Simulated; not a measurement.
## Simulated STM of Mo(111)

What would an STM show on Mo(111) at several biases?

Method: plane-wave DFT, r2SCAN, built-in PAW, in the first sound run; inputs show where later runs differ.

This is a report of a sequence of runs, with most program output left out.

## Step 1: The starting structure

The cell holds 10 atoms: 10 Mo. Its edges and angles: a = 4.455 Å, b = 4.455 Å, c = 25.184 Å, α = 90.0°, β = 90.0°, γ = 120.0°. Vacuum lies along c.

## Step 2: Relaxation

The structure is relaxed first, because levels and dipoles at a surface follow the positions of the outer atoms.

Contents of input.yaml:

```yaml
crystal:
  lattice:
    - [4.45477272, 0.0, 0.0]
    - [-2.22738636, 3.85794634, 0.0]
    - [0.0, 0.0, 25.1839400658]
  atoms:
    - { symbol: Mo, position: [0.0, 0.0, 0.3375166863] }
    - { symbol: Mo, position: [0.66666667, 0.33333333, 0.3736240894] }
    - { symbol: Mo, position: [0.33333333, 0.66666667, 0.4097314924] }
    - { symbol: Mo, position: [0.0, 0.0, 0.4458388954] }
    - { symbol: Mo, position: [0.66666667, 0.33333333, 0.4819462985] }
    - { symbol: Mo, position: [0.33333333, 0.66666667, 0.5180537015] }
    - { symbol: Mo, position: [0.0, 0.0, 0.5541611046] }
    - { symbol: Mo, position: [0.66666667, 0.33333333, 0.5902685076] }
    - { symbol: Mo, position: [0.33333333, 0.66666667, 0.6263759106] }
    - { symbol: Mo, position: [0.0, 0.0, 0.6624833137] }
kpoints:
  mp_grid: { grid: [7, 7, 1] }
hamiltonian:
  xc: r2scan
scf:
  occupations: { method: fermi_dirac, width: 0.1 }
  convergence: { dr2_threshold: 1.0e-08 }
efield:
  axis: 3
  dipole_correction: true
  ramp_position: 0.97
  ramp_width: 0.06
relax:
  f_tol: 0.015
  max_steps: 90
  constraints: [{ sites: [0, 1, 2] }]
output:
  write_potential: true
  write_density: true
  volumetric_format: npy
```

Run with:

```console
dft run input.yaml --threads 4 --pin off --max-ram 6144MiB --backend cpu --events-out ev --progress --plain --runs-dir out
```

Elapsed: 90 s, on 4 threads of Intel Xeon Platinum 8488C (Sapphire Rapids), shared host; peak memory 2 GiB.

The steps of the relaxation:

```
step  energy less that of the first step (eV)  largest force component (eV/Å)
   1                                   0.0000                          2.2029
   2                                  -0.3823                          0.6076
   3                                  -0.4541                          0.2517
   4                                  -0.4719                          0.0721
   5                                  -0.4727                          0.0352
   6                                  -0.4728                          0.0158
   7                                  -0.4728                          0.0043
```

The run keeps the 6 symmetry operations that it works with, so distortions that break them were not tested.

The atoms that moved most (Å):

```
atom     dx     dy      dz  length
Mo10  0.000  0.000  -0.334   0.334
 Mo4  0.000  0.000  -0.138   0.138
 Mo9  0.000  0.000  -0.136   0.136
 Mo5  0.000  0.000  -0.094   0.094
 Mo7  0.000  0.000  -0.061   0.061
 Mo8  0.000  0.000   0.053   0.053
 Mo6  0.000  0.000  -0.022   0.022
```

Final coordinates:

```cif
data_structure
_symmetry_space_group_name_H-M 'P 1'
_symmetry_Int_Tables_number 1
_cell_length_a 4.4548
_cell_length_b 4.4548
_cell_length_c 25.1839
_cell_angle_alpha 90.000
_cell_angle_beta 90.000
_cell_angle_gamma 120.000
_cell_volume 432.82
loop_
_atom_site_label
_atom_site_type_symbol
_atom_site_fract_x
_atom_site_fract_y
_atom_site_fract_z
_atom_site_occupancy
Mo1 Mo 0.00000 0.00000 0.33752 1
Mo2 Mo 0.66667 0.33333 0.37362 1
Mo3 Mo 0.33333 0.66667 0.40973 1
Mo4 Mo 0.00000 0.00000 0.44037 1
Mo5 Mo 0.66667 0.33333 0.47820 1
Mo6 Mo 0.33333 0.66667 0.51718 1
Mo7 Mo 0.00000 0.00000 0.55173 1
Mo8 Mo 0.66667 0.33333 0.59236 1
Mo9 Mo 0.33333 0.66667 0.62099 1
Mo10 Mo 0.00000 0.00000 0.64922 1
```

This step gave:

- energy at zero smearing: -49668.6181 eV
- work function, upper face: 4.043 eV
- work function, lower face: 3.703 eV
- dipole along the normal: -0.03229 e·Å
- step between the vacuum levels: 0.3399 eV

The relaxation took 7 steps and lowered the energy by 0.47 eV; the largest force on the free atoms ends at 0.0043 eV/Å.

The work function of the upper face is 4.04 eV.

## Step 3: Images and spectra

This step: plane-wave DFT, r2SCAN, built-in PAW; Tersoff-Hamann images.

In the Tersoff-Hamann model the current follows the density of the states between the Fermi level and the bias, at the tip's place. That density is a faint tail, so the mesh is dense, empty bands are added and converged tightly, and narrow windows give the spectrum.

Contents of input.yaml:

```yaml
crystal:
  lattice:
    - [4.4547727179, 0.0, 0.0]
    - [-2.227386359, 3.8579463418, 0.0]
    - [0.0, 0.0, 25.1839400658]
  atoms:
    - { symbol: Mo, position: [0.0, 0.0, 0.3375166863] }
    - { symbol: Mo, position: [0.6666666667, 0.3333333333, 0.3736240894] }
    - { symbol: Mo, position: [0.3333333333, 0.6666666667, 0.4097314924] }
    - { symbol: Mo, position: [0.0, 0.0, 0.4403733971] }
    - { symbol: Mo, position: [0.6666666667, 0.3333333333, 0.4782040552] }
    - { symbol: Mo, position: [0.3333333333, 0.6666666667, 0.5171798041] }
    - { symbol: Mo, position: [0.0, 0.0, 0.5517342361] }
    - { symbol: Mo, position: [0.6666666667, 0.3333333333, 0.5923590473] }
    - { symbol: Mo, position: [0.3333333333, 0.6666666667, 0.620992621] }
    - { symbol: Mo, position: [0.0, 0.0, 0.6492167396] }
kpoints:
  mp_grid: { grid: [18, 18, 1] }
hamiltonian:
  xc: r2scan
scf:
  occupations: { method: fermi_dirac, width: 0.05 }
  convergence: { dr2_threshold: 1.0e-09 }
  n_extra_bands: 22
efield:
  axis: 3
  dipole_correction: true
  ramp_position: 0.97
  ramp_width: 0.06
output:
  band_densities:
    - { e_range: [-0.1, 0] }
    - { e_range: [-0.5, 0] }
    - { e_range: [-1.0, 0] }
    - { e_range: [0, 0.1] }
    - { e_range: [0, 0.5] }
    - { e_range: [0, 1.0] }
    - { e_range: [-2.0, -1.8] }
    - { e_range: [-1.8, -1.6] }
    - { e_range: [-1.6, -1.4] }
    - { e_range: [-1.4, -1.2] }
    - { e_range: [-1.2, -1.0] }
    - { e_range: [-1.0, -0.8] }
    - { e_range: [-0.8, -0.6] }
    - { e_range: [-0.6, -0.4] }
    - { e_range: [-0.4, -0.2] }
    - { e_range: [-0.2, 0.0] }
    - { e_range: [0.0, 0.2] }
    - { e_range: [0.2, 0.4] }
    - { e_range: [0.4, 0.6] }
    - { e_range: [0.6, 0.8] }
    - { e_range: [0.8, 1.0] }
    - { e_range: [1.0, 1.2] }
    - { e_range: [1.2, 1.4] }
    - { e_range: [1.4, 1.6] }
    - { e_range: [1.6, 1.8] }
    - { e_range: [1.8, 2.0] }
  band_residual_tolerance: 0.0001
  dos: { projected: true, e_range: [-5, 4] }
  write_potential: true
  write_density: true
  volumetric_format: npy
```

Elapsed: 90 s, on 4 threads; peak memory 3.4 GiB; 5.9 min of CPU time.

Numbers from this step:

```yaml
energy_at_zero_smearing: -49668.6174 eV
work_function_upper_face: 4.022 eV
work_function_lower_face: 3.658 eV
dipole_along_the_normal: -0.03459 e·Å
decay_constant_at_minus_0p1_v: 1.140 Å⁻¹
decay_constant_at_minus_0p5_v: 1.120 Å⁻¹
decay_constant_at_minus_1_v: 1.117 Å⁻¹
decay_constant_at_plus_0p1_v: 1.121 Å⁻¹
decay_constant_at_plus_0p5_v: 1.097 Å⁻¹
decay_constant_at_plus_1_v: 1.002 Å⁻¹
step_between_the_vacuum_levels: 0.3642 eV
```

Tip height over the top atom over a1 and a2. Constant current at the density 9.325e-07 e/Å^3, sample bias +0.1 V.

Ten even steps from '0' (4.92 Å) to '9' (5.11 Å):
```
001234566665432100
012356777776532100
123567888876532111
235678999876532111
346789999876432112
457899999875432123
567899998765322223
567899987654321234
567888876543211234
567777765432111234
556666554321111234
445554433211111233
333333322111111223
222222221111111222
111111122222222111
000111223333322111
000112334444332110
000123455555432100
```
Columns: a1 from 0 to 0.944; rows upwards: a2 from 0 to 0.944.

Tip height over the top atom over a1 and a2. Constant current at the density 1.221e-05 e/Å^3, sample bias +1 V.

Ten even steps from '_' (4.951 Å) to '@' (5.029 Å):
```
@@@@@@%%####************####%%@@@@@@
@@@@%%%%######******######%%%%@@@@@@
%%%%%%%%################%%%%%%%%%%%%
####################################
############%%%%############********
****######%%%%%%######****++++++++++
++****####%%%%####****++++========++
++****##########****++==----::----==
++****########****++--::::....::::--
++**##########**++--::....__....::--
++**########**++==::..________..::==
**####%%####**++--::..______..::--++
####%%%%####++==--..________..--==++
##%%%%%%##**++==::....__....::==++**
%%@@@@%%##**++==--::....::--==++**##
@@@@@@%%##**++==--::::::--==++**##%%
@@@@@@%%##**++++==----==++++**##%%@@
@@@@@@%%####**++++++++++**####%%@@@@
```
Columns: a1 from 0 to 0.944; rows upwards: a2 from 0 to 0.944.

Tip height over the top atom over a1 and a2. Constant current at the density 4.325e-05 e/Å^3, sample bias -0.1 V.

Ten even steps from '0' (2.78 Å) to '9' (3.20 Å):
```
012345677776543210
123567788877653210
235678899887653211
346789999987643222
457899999987543223
567899999876543234
578999999875432234
678999998764322234
678899887653222235
677888776532111235
567777654321111234
556665543211111234
445544432211112234
333333322211122233
222222222222222222
111122333333333221
000123444554443210
001234556665543210
```
Columns: a1 from 0 to 0.944; rows upwards: a2 from 0 to 0.944.

Tip height over the top atom over a1 and a2. Constant current at the density 5.161e-06 e/Å^3, sample bias -1 V.

Values in Å, 12 rows by 16 columns, each cell a mean:
```
4.985 4.988 4.992 4.997 5.003 5.009 5.013 5.014 5.014 5.012 5.007 5.001 4.996 4.990 4.987 4.985
4.988 4.993 4.999 5.007 5.013 5.019 5.022 5.023 5.021 5.016 5.010 5.003 4.996 4.990 4.987 4.986
4.994 5.001 5.010 5.017 5.024 5.028 5.030 5.029 5.024 5.017 5.010 5.001 4.994 4.990 4.988 4.989
5.000 5.008 5.016 5.024 5.029 5.032 5.032 5.029 5.023 5.014 5.006 4.998 4.992 4.989 4.989 4.993
5.005 5.013 5.021 5.027 5.030 5.031 5.028 5.024 5.015 5.007 4.999 4.993 4.989 4.988 4.991 4.996
5.006 5.013 5.020 5.025 5.026 5.025 5.021 5.015 5.007 4.999 4.992 4.987 4.986 4.987 4.991 4.997
5.005 5.011 5.015 5.017 5.016 5.014 5.009 5.003 4.995 4.989 4.985 4.983 4.983 4.986 4.991 4.997
5.001 5.005 5.007 5.008 5.007 5.004 4.999 4.994 4.988 4.984 4.982 4.982 4.983 4.986 4.991 4.996
4.995 4.997 4.997 4.997 4.995 4.993 4.991 4.988 4.985 4.983 4.983 4.983 4.985 4.987 4.990 4.993
4.990 4.990 4.991 4.990 4.989 4.989 4.988 4.987 4.986 4.986 4.986 4.986 4.987 4.988 4.989 4.990
4.985 4.985 4.986 4.987 4.988 4.991 4.992 4.994 4.994 4.994 4.994 4.993 4.991 4.989 4.987 4.986
4.983 4.984 4.986 4.989 4.993 4.997 5.000 5.002 5.003 5.002 5.000 4.997 4.993 4.990 4.987 4.985
```
Columns: a1 from 0 to 0.944; rows upwards: a2 from 0 to 0.944.

Density over a1 and a2. Constant height 5 Å over the top atom, sample bias +0.1 V.

Ten even steps from '_' (0.78 × 1e-6 e/Å³) to '@' (1.20 × 1e-6 e/Å³):
```
____..::--==++++****++++==--::..____
__..::--==++**######**++==--::..____
..::--==++####%%%%####++==--::..____
::--==++##%%@@@@@@%%##++==--::......
::==++##%%@@@@@@@@%%##++==::........
--++**##@@@@@@@@@@##**++--::......::
==++##%%@@@@@@@@%%##++==--::....::--
==**##%%@@@@@@%%##**==--::......::--
==**####%%%%####**==--::........::--
==++**######**++==--::..........::--
==++++++++++++==--::............::--
--==========----::......__......::--
::--------::::::................::::
::::::::::..........................
....................................
________......::::::::::::::......__
________....::------------::....____
______..::::--==========--::::..____
```
Columns: a1 from 0 to 0.944; rows upwards: a2 from 0 to 0.944.

Local density of states 4 A over the top atom against energy, zero at the Fermi level; values in e/(Å³ eV):

```
energy (eV)  mean over the cell  over Mo (atom 10)
      -1.90              1.4e-5             1.9e-5
      -1.70              1.4e-5             2.1e-5
      -1.50              2.2e-5             2.1e-5
      -1.30              1.2e-5             9.7e-6
      -1.10              1.8e-5             2.5e-5
      -0.90              2.1e-5             2.3e-5
      -0.70              3.0e-5             3.3e-5
      -0.50              7.9e-5             9.2e-5
      -0.30              8.1e-5             7.1e-5
      -0.10              3.8e-5             2.6e-5
      -0.05              4.6e-5             3.2e-5
       0.05              9.0e-5             7.1e-5
       0.10              1.1e-4             9.4e-5
       0.30              3.9e-5             2.9e-5
       0.50              4.0e-5             4.4e-5
       0.70              4.1e-5             4.3e-5
       0.90              2.3e-4             3.1e-4
       1.10              2.7e-4             4.4e-4
       1.30              1.1e-4             1.9e-4
       1.50              1.5e-4             2.2e-4
       1.70              3.3e-4             4.1e-4
       1.90              1.7e-4             2.2e-4
```

States from -1 to 0 eV. Table of planar mean of the window's density by height over the top atom:

```
height over the top atom (Å)  planar mean of the window's density (e/Å³)
                        1.50                                     0.00867
                        1.75                                     0.00553
                        2.00                                     0.00345
                        2.25                                     0.00212
                        2.50                                     0.00128
                        2.75                                      7.6e-4
                        3.00                                      4.5e-4
                        3.25                                      2.6e-4
                        3.50                                      1.5e-4
                        3.75                                      8.7e-5
                        4.00                                      5.0e-5
                        4.25                                      2.8e-5
                        4.50                                      1.6e-5
                        4.75                                      9.1e-6
                        5.00                                      5.2e-6
                        5.25                                      2.9e-6
                        5.50                                      1.6e-6
                        5.75                                      9.3e-7
                        6.00                                      5.2e-7
                        6.25                                      2.9e-7
                        6.50                                      1.7e-7
                        6.75                                      9.2e-8
                        7.00                                      5.1e-8
```

Projected DOS per atom over height of the atomic layer and energy from the Fermi level. Layers: Mo Mo Mo Mo Mo Mo Mo Mo Mo Mo from below.

Ten even steps from '0' (0.22 states/eV) to '9' (3.00 states/eV), each cell a mean:
```
4656656354
3332365234
4346455444
7335234435
9654443657
4222221324
1210210111
3231211122
4121101323
3010001113
4110000113
6321112245
8534433335
5534333447
3422332344
2522452142
3554465453
1345445443
1333213331
1345333321
0244434321
0123334210
```
Columns: height of the atomic layer (Å) from 8.5 to 16.3 (not evenly spaced); rows upwards: energy from the Fermi level (eV) from -4.97 to 2.8.

Band density in the ca plane at fractional y = 0.000, with atoms of Mo within 0.2 Å of it.

Ten steps, logarithmic in the rise over the least value, from '0' (0.00 × 1e-2 Å⁻³) to '9' (1.97 × 1e-2 Å⁻³), each cell a mean:
```
00012468999853576543335886336999864210000000
00012467999743356544446887436899864311000000
00012456776533344444445665445677654321000000
00012345665444444344444444445566554321000000
00012345555455544334543334455655544321000000
00012344555555543335553223566655544321000000
00012344555555544334543333556655544321000000
00012345555444444344443344455555554321000000
00012356666433444444444555445666654321000000
00012457888643355544445776445788764321000000
00012468999753466544346887436899864211000000
00012468999853576533324786236899864210000000
```
Columns run along c (16.0 Å, from fractional 0.21 to 0.85 of the cell), rows up along a (4.5 Å). Atoms in or near the plane, at fractional coordinates: Mo at (0.34, 0.00), Mo at (0.44, 0.00), Mo at (0.55, 0.00), Mo at (0.65, 0.00).

Band density in the ca plane at fractional y = 0.000, with atoms of Mo within 0.2 Å of it.

Values in Å⁻³, 7 rows by 16 columns, each cell a mean:
```
0.00 0.01 0.06 0.14 0.04 0.03 0.03 0.01 0.04 0.03 0.06 0.11 0.02 0.00 0.00 0.00
0.00 0.00 0.02 0.05 0.01 0.01 0.01 0.01 0.02 0.01 0.02 0.04 0.01 0.00 0.00 0.00
0.00 0.00 0.01 0.02 0.01 0.01 0.01 0.02 0.01 0.01 0.02 0.02 0.01 0.00 0.00 0.00
0.00 0.00 0.01 0.01 0.01 0.01 0.01 0.02 0.01 0.01 0.02 0.02 0.01 0.00 0.00 0.00
0.00 0.00 0.01 0.02 0.01 0.01 0.01 0.02 0.01 0.01 0.02 0.02 0.01 0.00 0.00 0.00
0.00 0.00 0.03 0.08 0.02 0.02 0.02 0.01 0.03 0.02 0.03 0.06 0.01 0.00 0.00 0.00
0.00 0.01 0.07 0.15 0.05 0.04 0.03 0.01 0.05 0.03 0.08 0.12 0.02 0.00 0.00 0.00
```
Columns run along c (16.0 Å, from fractional 0.21 to 0.85 of the cell), rows up along a (4.5 Å). Atoms in or near the plane, at fractional coordinates: Mo at (0.34, 0.00), Mo at (0.44, 0.00), Mo at (0.55, 0.00), Mo at (0.65, 0.00).

(Continued in part 2 of 2.)

[Logs are printed without paths, hosts, clocks, repeated set-up lines and the standing remarks that a program may print on its own settings, such as how far it seeks lower states.]

[Hosts, paths, dates, database ids (printed as entryN), source tags and the programs' standing remarks are cut or masked in the printed files.]
